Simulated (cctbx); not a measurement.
## A crystallographic session in cctbx: Y5Sn3H

Library: cctbx 2025.11. The data are simulated by the first script.

## 1. Simulate the data

run.py:

```python
from cctbx import adptbx, crystal, miller, sgtbx, xray
from cctbx.array_family import flex
from iotbx.shelx import hklf
from scitbx import matrix
import scitbx.random

cs = crystal.symmetry(unit_cell=(8.94, 8.94, 6.534, 90, 90, 120), space_group_symbol='Hall: -P 6c 2')  # P6_3/mcm
atoms = [  # label, site, U (iso, or U11 U22 U33 U12 U13 U23 in A^2), occupancy
    ("Sn1", (0.3929, 0.3929, 0.75), 0.0081, 1),
    ("Y1", (0.7413, 0.7413, 0.75), 0.0081, 1),
    ("Y2", (1/3, 2/3, 0), 0.0105, 1),
    ("H1", (0, 0, 0.5), 0.0354, 1),
]
xs = xray.structure(crystal_symmetry=cs)
for label, site, u, occ in atoms:
    u = adptbx.u_cif_as_u_star(cs.unit_cell(), u) if isinstance(u, tuple) else u
    xs.add_scatterer(xray.scatterer(label, site=site, u=u, occupancy=occ))
xs.set_inelastic_form_factors(0.71073, "sasaki")
xs.show_summary()
p1 = xs.expand_to_p1()
ms = miller.build_set(p1, anomalous_flag=True, d_min=0.65)
flex.set_random_seed(582409)
scitbx.random.set_random_seed(582409)
ms = ms.select(flex.random_double(ms.size()) < 0.7)
i = ms.structure_factors_from_scatterers(p1, algorithm="direct").f_calc().as_intensity_array().data()
i = i * 40000 / flex.max(i)
sig = flex.sqrt(i + flex.pow2(0.015 * i) + 4 ** 2)
noise = scitbx.random.variate(scitbx.random.normal_distribution())(i.size())
data = ms.array(data=i + sig * noise, sigmas=sig).set_observation_type_xray_intensity()
with open("data.hkl", "w") as f:
    data.export_as_shelx_hklf(f)
print("reflections written:", data.size(), " <I/sigma> = %.1f" % flex.mean(data.data() / data.sigmas()))
for h, a, b in list(data.sort("data"))[:12]:
    print("%4d%4d%4d %9.1f %7.1f" % (h + (a, b)))
```

```console
$ python run.py
```

```text
Number of scatterers: 4
At special positions: 4
Unit cell: (8.94, 8.94, 6.534, 90, 90, 120)
Space group: P 63/m c m (No. 193)
reflections written: 4872  <I/sigma> = 19.8
   0   0   4   39323.0   632.5
   0   3   0   26142.1   414.8
  -3   0   0   25915.7   414.8
  -3   3   0   25828.5   414.8
   0  -3   0   25431.2   414.8
   0   0   2   22733.6   369.9
   0   0  -2   22060.5   369.9
   1   1   2   18260.8   304.6
  -1  -1  -2   18211.2   304.6
   2  -1  -2   18209.5   304.6
   3  -3   4   13902.5   229.3
   3   0   4   13766.5   229.3
```

Run time: 0.22 s on 1 thread of Arm Neoverse V2, on a shared host, peak memory 0.07 GiB.

## 2. Refinement (right model, isotropic)

run.py:

```python
import math
from cctbx import adptbx, crystal, maptbx, sgtbx, xray
from cctbx.array_family import flex
from cctbx.xray import observations
from iotbx.shelx import hklf
from scitbx.lstbx import normal_eqns_solving
from smtbx import absolute_structure, utils
from smtbx.refinement import constraints, least_squares

cs = crystal.symmetry(unit_cell=(8.94, 8.94, 6.534, 90, 90, 120), space_group_symbol='Hall: -P 6c 2')  # P6_3/mcm
atoms = [  # label, site, U (iso, or U11 U22 U33 U12 U13 U23 in A^2), occupancy
    ("Sn1", (0.3924, 0.3924, 0.75), 0.0200, 1),
    ("Y1", (0.7373, 0.7373, 0.75), 0.0200, 1),
    ("Y2", (1/3, 2/3, 0), 0.0200, 1),
    ("H1", (0, 0, 0.5), 0.0200, 1),
]
xs = xray.structure(crystal_symmetry=cs)
for label, site, u, occ in atoms:
    u = adptbx.u_cif_as_u_star(cs.unit_cell(), u) if isinstance(u, tuple) else u
    xs.add_scatterer(xray.scatterer(label, site=site, u=u, occupancy=occ))
xs.set_inelastic_form_factors(0.71073, "sasaki")
raw = hklf.reader(file_name="data.hkl").as_miller_arrays(crystal_symmetry=cs, anomalous=True)[0]
merged = raw.eliminate_sys_absent().merge_equivalents()
fo2 = merged.array().set_observation_type_xray_intensity()
print("Rint %.3f, %d unique reflections to %.2f A" % (merged.r_int(), fo2.size(), fo2.d_min()))
for sc in xs.scatterers():
    sc.flags.set_grad_site(True)
    sc.flags.set_grad_u_aniso(sc.flags.use_u_aniso())
    sc.flags.set_grad_u_iso(sc.flags.use_u_iso())
obs = fo2.as_xray_observations()
extra = {}
rep = constraints.reparametrisation(xs, [], utils.connectivity_table(xs), **extra)
ls = least_squares.crystallographic_ls(obs, rep, weighting_scheme=least_squares.mainstream_shelx_weighting(a=0, b=0))
print("cycle     R1     wR2    GooF  max shift (A)")
for cycle in range(8):
    ls.build_up()
    r1, wr2, goof = ls.r1_factor(cutoff_factor=2)[0], ls.wR2(), ls.goof()
    old = xs.sites_cart()
    normal_eqns_solving.levenberg_marquardt_iterations(ls, n_max_iterations=3, tau=1e-06, step_threshold=1e-7)
    big = flex.max((xs.sites_cart() - old).norms())
    print("%4d %7.4f %7.4f %7.3f %9.5f" % (cycle + 1, r1, wr2, goof, big))
    ls.build_up(objective_only=True)
    if abs(ls.wR2() - wr2) < 5e-5 and big < 5e-4:
        break
ls.build_up()
print("final R1 %.4f wR2 %.4f GooF %.3f  parameters %d  data/parameter %.1f" % (ls.r1_factor(cutoff_factor=2)[0], ls.wR2(), ls.goof(), ls.n_parameters, fo2.size() / ls.n_parameters))
cov = ls.covariance_matrix_and_annotations()
su = dict(zip(cov.annotations, (math.sqrt(max(v, 0)) for v in cov.matrix.matrix_packed_u_diagonal())))
a2 = cs.unit_cell().reciprocal_parameters()[0] ** -2
print("atom        x        y        z      Ueq    occ   su(xyz)  su(Uiso or U11)")
for sc in xs.scatterers():
    s = max(su.get(sc.label + k, 0) for k in (".x", ".y", ".z"))
    npd = "" if sc.is_positive_definite_u(cs.unit_cell()) else "  NPD"
    print("%-5s %8.5f %8.5f %8.5f %8.4f %6.3f %8.5f %7.4f%s" % ((sc.label,) + sc.site + (sc.u_iso_or_equiv(cs.unit_cell()), sc.occupancy, s, su.get(sc.label + ".uiso", su.get(sc.label + ".u11", 0) * a2), npd)))
fo = fo2.f_sq_as_f()
fc = fo.structure_factors_from_scatterers(xs, algorithm="direct").f_calc()
diff = fo.f_obs_minus_f_calc(1 / math.sqrt(ls.scale_factor()), fc).average_bijvoet_mates()
m = diff.fft_map(symmetry_flags=maptbx.use_space_group_symmetry, resolution_factor=0.25).apply_volume_scaling()
print("difference map: max %.2f min %.2f rms %.2f" % (m.statistics().max(), m.statistics().min(), m.statistics().sigma()))
peaks = m.peak_search(parameters=maptbx.peak_search_parameters(min_distance_sym_equiv=0.6, max_clusters=6)).all()
near = xs.closest_distances(peaks.sites(), distance_cutoff=4)
sps = cs.special_position_settings(min_distance_sym_equiv=0.5)
for k, (x, h) in enumerate(zip(peaks.sites(), peaks.heights())):
    ss = sps.site_symmetry(x)
    print("Q%-3d %7.4f %7.4f %7.4f %4d %7.2f  %.2f A from %s" % ((k + 1,) + tuple(t % 1 for t in ss.exact_site()) + (ss.multiplicity(), h, near.smallest_distances[k], xs.scatterers()[near.i_seqs[k]].label)))
```

```console
$ python run.py
```

```text
Rint 0.022, 342 unique reflections to 0.65 A
cycle     R1     wR2    GooF  max shift (A)
   1  0.1417  0.2946  26.457   0.03586
   2  0.0053  0.0109   0.979   0.00000
final R1 0.0053 wR2 0.0109 GooF 0.979  parameters 6  data/parameter 57.0
atom        x        y        z      Ueq    occ   su(xyz)  su(Uiso or U11)
Sn1    0.39289  0.39289  0.75000   0.0081  1.000  0.00001  0.0000
Y1     0.74131  0.74131  0.75000   0.0081  1.000  0.00002  0.0000
Y2     0.33333  0.66667  0.00000   0.0105  1.000  0.00000  0.0000
H1     0.00000  0.00000  0.50000   0.0245  1.000  0.00000  0.0125
difference map: max 0.30 min -0.26 rms 0.07
Q1    0.0000  0.0691  0.5394   12    0.30  0.67 A from H1
Q2    0.0000  0.0000  0.5000    2    0.27  0.00 A from H1
Q3    0.0000  0.4404  0.2500    6    0.27  0.43 A from Sn1
Q4    0.2680  0.6120  0.2500   12    0.26  1.72 A from Y2
Q5    0.1732  0.3534  0.6296   24    0.26  1.56 A from Y1
Q6    0.0816  0.1777  0.6242   24    0.24  1.50 A from Y1
```

Time: 0.36 s.

## 3. Refinement (right model, anisotropic)

run.py, as its changes from the last script of this kind:

```diff
@@ -12,4 +12,4 @@
-    ("Sn1", (0.3924, 0.3924, 0.75), 0.0200, 1),
-    ("Y1", (0.7373, 0.7373, 0.75), 0.0200, 1),
-    ("Y2", (1/3, 2/3, 0), 0.0200, 1),
-    ("H1", (0, 0, 0.5), 0.0200, 1),
+    ("Sn1", (0.39289, 0.39289, 0.75), 0.0081, 1),
+    ("Y1", (0.74131, 0.74131, 0.75), 0.0081, 1),
+    ("Y2", (1/3, 2/3, 0), 0.0105, 1),
+    ("H1", (0, 0, 0.5), 0.0245, 1),
@@ -21,0 +22 @@
+xs.convert_to_anisotropic(selection=flex.bool([sc.scattering_type != 'H' for sc in xs.scatterers()]))
```

```console
$ python run.py
```

```text
Rint 0.022, 342 unique reflections to 0.65 A
cycle     R1     wR2    GooF  max shift (A)
   1  0.0054  0.0109   0.989   0.00001
   2  0.0053  0.0107   0.969   0.00000
final R1 0.0053 wR2 0.0107 GooF 0.969  parameters 11  data/parameter 31.1
atom        x        y        z      Ueq    occ   su(xyz)  su(Uiso or U11)
Sn1    0.39289  0.39289  0.75000   0.0081  1.000  0.00001  0.0000
Y1     0.74131  0.74131  0.75000   0.0081  1.000  0.00002  0.0000
Y2     0.33333  0.66667  0.00000   0.0105  1.000  0.00000  0.0000
H1     0.00000  0.00000  0.50000   0.0245  1.000  0.00000  0.0123
difference map: max 0.31 min -0.26 rms 0.07
Q1    0.0000  0.0687  0.5382   12    0.31  0.66 A from H1
Q2    0.0000  0.0000  0.5000    2    0.28  0.00 A from H1
Q3    0.1737  0.3531  0.6295   24    0.27  1.56 A from Y1
Q4    0.2680  0.6125  0.2500   12    0.27  1.72 A from Y2
Q5    0.0819  0.1782  0.6241   24    0.24  1.50 A from Y1
Q6    0.0000  0.4658  0.1093   12    0.24  1.13 A from Sn1
```

Time: 0.35 s.

## 4. Refinement

run.py, as its changes from the last script of this kind:

```diff
@@ -12,4 +12,4 @@
-    ("Sn1", (0.39289, 0.39289, 0.75), 0.0081, 1),
-    ("Y1", (0.74131, 0.74131, 0.75), 0.0081, 1),
-    ("Y2", (1/3, 2/3, 0), 0.0105, 1),
-    ("H1", (0, 0, 0.5), 0.0245, 1),
+    ("Sn1", (0.2852, 0.2852, 0.75), 0.0200, 1),
+    ("Y1", (0.6984, 0.6984, 0.75), 0.0200, 1),
+    ("Y2", (1/3, 2/3, 0), 0.0200, 1),
+    ("H1", (0, 0, 0.5), 0.0200, 1),
@@ -22 +21,0 @@
-xs.convert_to_anisotropic(selection=flex.bool([sc.scattering_type != 'H' for sc in xs.scatterers()]))
@@ -36 +35 @@
-for cycle in range(8):
+for cycle in range(10):
@@ -40 +39 @@
-    normal_eqns_solving.levenberg_marquardt_iterations(ls, n_max_iterations=3, tau=1e-06, step_threshold=1e-7)
+    normal_eqns_solving.levenberg_marquardt_iterations(ls, n_max_iterations=3, tau=0.0001, step_threshold=1e-7)
```

```console
$ python run.py
```

```text
Rint 0.022, 342 unique reflections to 0.65 A
cycle     R1     wR2    GooF  max shift (A)
   1  0.8413  0.9811  88.094   0.75005
   2  0.6557  0.9059  81.340   0.07407
   3  0.1565  0.3810  34.212   0.00906
   4  0.1749  0.4037  36.249   0.00008
   5  0.1679  0.3962  35.576   0.00011
   6  0.1670  0.3952  35.488   0.00002
   7  0.1669  0.3951  35.476   0.00166
   8  0.1821  0.4122  37.011   0.00137
   9  0.1690  0.3974  35.683   0.00025
  10  0.1672  0.3954  35.503   0.00003
final R1 0.1669 wR2 0.3951 GooF 35.478  parameters 6  data/parameter 57.0
atom        x        y        z      Ueq    occ   su(xyz)  su(Uiso or U11)
Sn1    0.25890  0.25890  0.75000   0.0163  1.000  0.00059  0.0013
Y1     0.60686  0.60686  0.75000   0.0001  1.000  0.00052  0.0010
Y2     0.33333  0.66667  0.00000   0.0054  1.000  0.00000  0.0012
H1     0.00000  0.00000  0.50000   0.0001  1.000  0.00000  0.2648
difference map: max 56.61 min -7.50 rms 2.48
Q1    0.0000  0.3930  0.7500    6   58.04  0.00 A from Y1
Q2    0.0000  0.3552  0.2500    6    8.55  0.86 A from Sn1
Q3    0.1137  0.3728  0.2500   12    7.80  1.02 A from Sn1
Q4    0.2722  0.6361  0.0000   12    4.65  0.47 A from Y2
Q5    0.0526  0.1706  0.2500   12    4.45  1.10 A from Sn1
Q6    0.3333  0.6667  0.0779    8    3.88  0.51 A from Y2
```

Time: 0.67 s.

This run holds a fault made on purpose: start far from the minimum.

## 5. Refinement

run.py, as its changes from the last script of this kind:

```diff
@@ -12,4 +12,4 @@
-    ("Sn1", (0.2852, 0.2852, 0.75), 0.0200, 1),
-    ("Y1", (0.6984, 0.6984, 0.75), 0.0200, 1),
-    ("Y2", (1/3, 2/3, 0), 0.0200, 1),
-    ("H1", (0, 0, 0.5), 0.0200, 1),
+    ("Sn1", (0.39289, 0.39289, 0.75), 0.0081, 1),
+    ("Y1", (0.74131, 0.74131, 0.75), 0.0081, 1),
+    ("Y2", (1/3, 2/3, 0), 0.0105, 1),
+    ("H1", (0, 0, 0.5), 0.0245, 1),
@@ -21,0 +22 @@
+xs.convert_to_anisotropic(selection=flex.bool([sc.scattering_type != 'H' for sc in xs.scatterers()]))
@@ -23 +24 @@
-merged = raw.eliminate_sys_absent().merge_equivalents()
+merged = raw.eliminate_sys_absent().resolution_filter(d_min=2).merge_equivalents()
@@ -35 +36 @@
-for cycle in range(10):
+for cycle in range(12):
@@ -39 +40 @@
-    normal_eqns_solving.levenberg_marquardt_iterations(ls, n_max_iterations=3, tau=0.0001, step_threshold=1e-7)
+    normal_eqns_solving.levenberg_marquardt_iterations(ls, n_max_iterations=3, tau=1e-06, step_threshold=1e-7)
```

```console
$ python run.py
```

```text
Rint 0.014, 17 unique reflections to 2.03 A
cycle     R1     wR2    GooF  max shift (A)
   1  0.0046  0.0097   1.745   0.00073
   2  0.0035  0.0059   1.066   0.00008
   3  0.0034  0.0057   1.029   0.00001
final R1 0.0034 wR2 0.0057 GooF 1.029  parameters 11  data/parameter 1.5
atom        x        y        z      Ueq    occ   su(xyz)  su(Uiso or U11)
Sn1    0.39284  0.39284  0.75000   0.0103  1.000  0.00014  0.0016
Y1     0.74122  0.74122  0.75000   0.0106  1.000  0.00018  0.0027
Y2     0.33333  0.66667  0.00000   0.0129  1.000  0.00000  0.0026
H1     0.00000  0.00000  0.50000   0.0001  1.000  0.00000  0.0765
difference map: max 0.08 min -0.03 rms 0.01
Q1    0.0000  0.0000  0.0000    2    0.08  0.00 A from H1
Q2    0.0000  0.3689  0.0210   12    0.02  1.51 A from Sn1
Q3    0.1111  0.3889  0.0000   24    0.02  1.92 A from Sn1
Q4    0.2091  0.4181  0.0000   12    0.02  1.92 A from Y2
Q5    0.0000  0.5000  0.0000    6    0.01  1.89 A from Sn1
Q6    0.3333  0.6667  0.2500    4    0.01  1.63 A from Y2
```

Time: 0.38 s.

This run holds a fault made on purpose: data cut at low resolution.

## 6. Refinement

run.py, as its changes from the last script of this kind:

```diff
@@ -21 +21 @@
-xs.set_inelastic_form_factors(0.71073, "sasaki")
+# no anomalous dispersion
@@ -24 +24 @@
-merged = raw.eliminate_sys_absent().resolution_filter(d_min=2).merge_equivalents()
+merged = raw.eliminate_sys_absent().merge_equivalents()
```

```console
$ python run.py
```

```text
Rint 0.022, 342 unique reflections to 0.65 A
cycle     R1     wR2    GooF  max shift (A)
   1  0.0579  0.1220  11.033   0.00021
   2  0.0219  0.0516   4.664   0.00000
final R1 0.0219 wR2 0.0516 GooF 4.664  parameters 11  data/parameter 31.1
atom        x        y        z      Ueq    occ   su(xyz)  su(Uiso or U11)
Sn1    0.39288  0.39288  0.75000   0.0074  1.000  0.00005  0.0002
Y1     0.74129  0.74129  0.75000   0.0118  1.000  0.00008  0.0002
Y2     0.33333  0.66667  0.00000   0.0141  1.000  0.00000  0.0002
H1     0.00000  0.00000  0.50000   0.0246  1.000  0.00000  0.0619
difference map: max 2.45 min -1.95 rms 0.37
Q1    0.0000  0.3920  0.2500    6    2.47  0.01 A from Sn1
Q2    0.0000  0.0000  0.0000    2    1.53  0.00 A from H1
Q3    0.0000  0.0000  0.2500    2    1.50  1.63 A from H1
Q4    0.1674  0.3366  0.0947   24    1.14  1.66 A from Y1
Q5    0.0982  0.3053  0.6875   24    1.08  0.86 A from Y1
Q6    0.0507  0.3149  0.5905   24    0.81  1.15 A from Y1
```

Run time: 0.37 s on 1 thread of Arm Neoverse V2, on a shared host, peak memory 0.09 GiB.

This run holds a fault made on purpose: anomalous dispersion left out.

[Logs are printed without paths, hosts, clocks, repeated set-up lines and the standing remarks that a program may print on its own settings, such as how far it seeks lower states.]
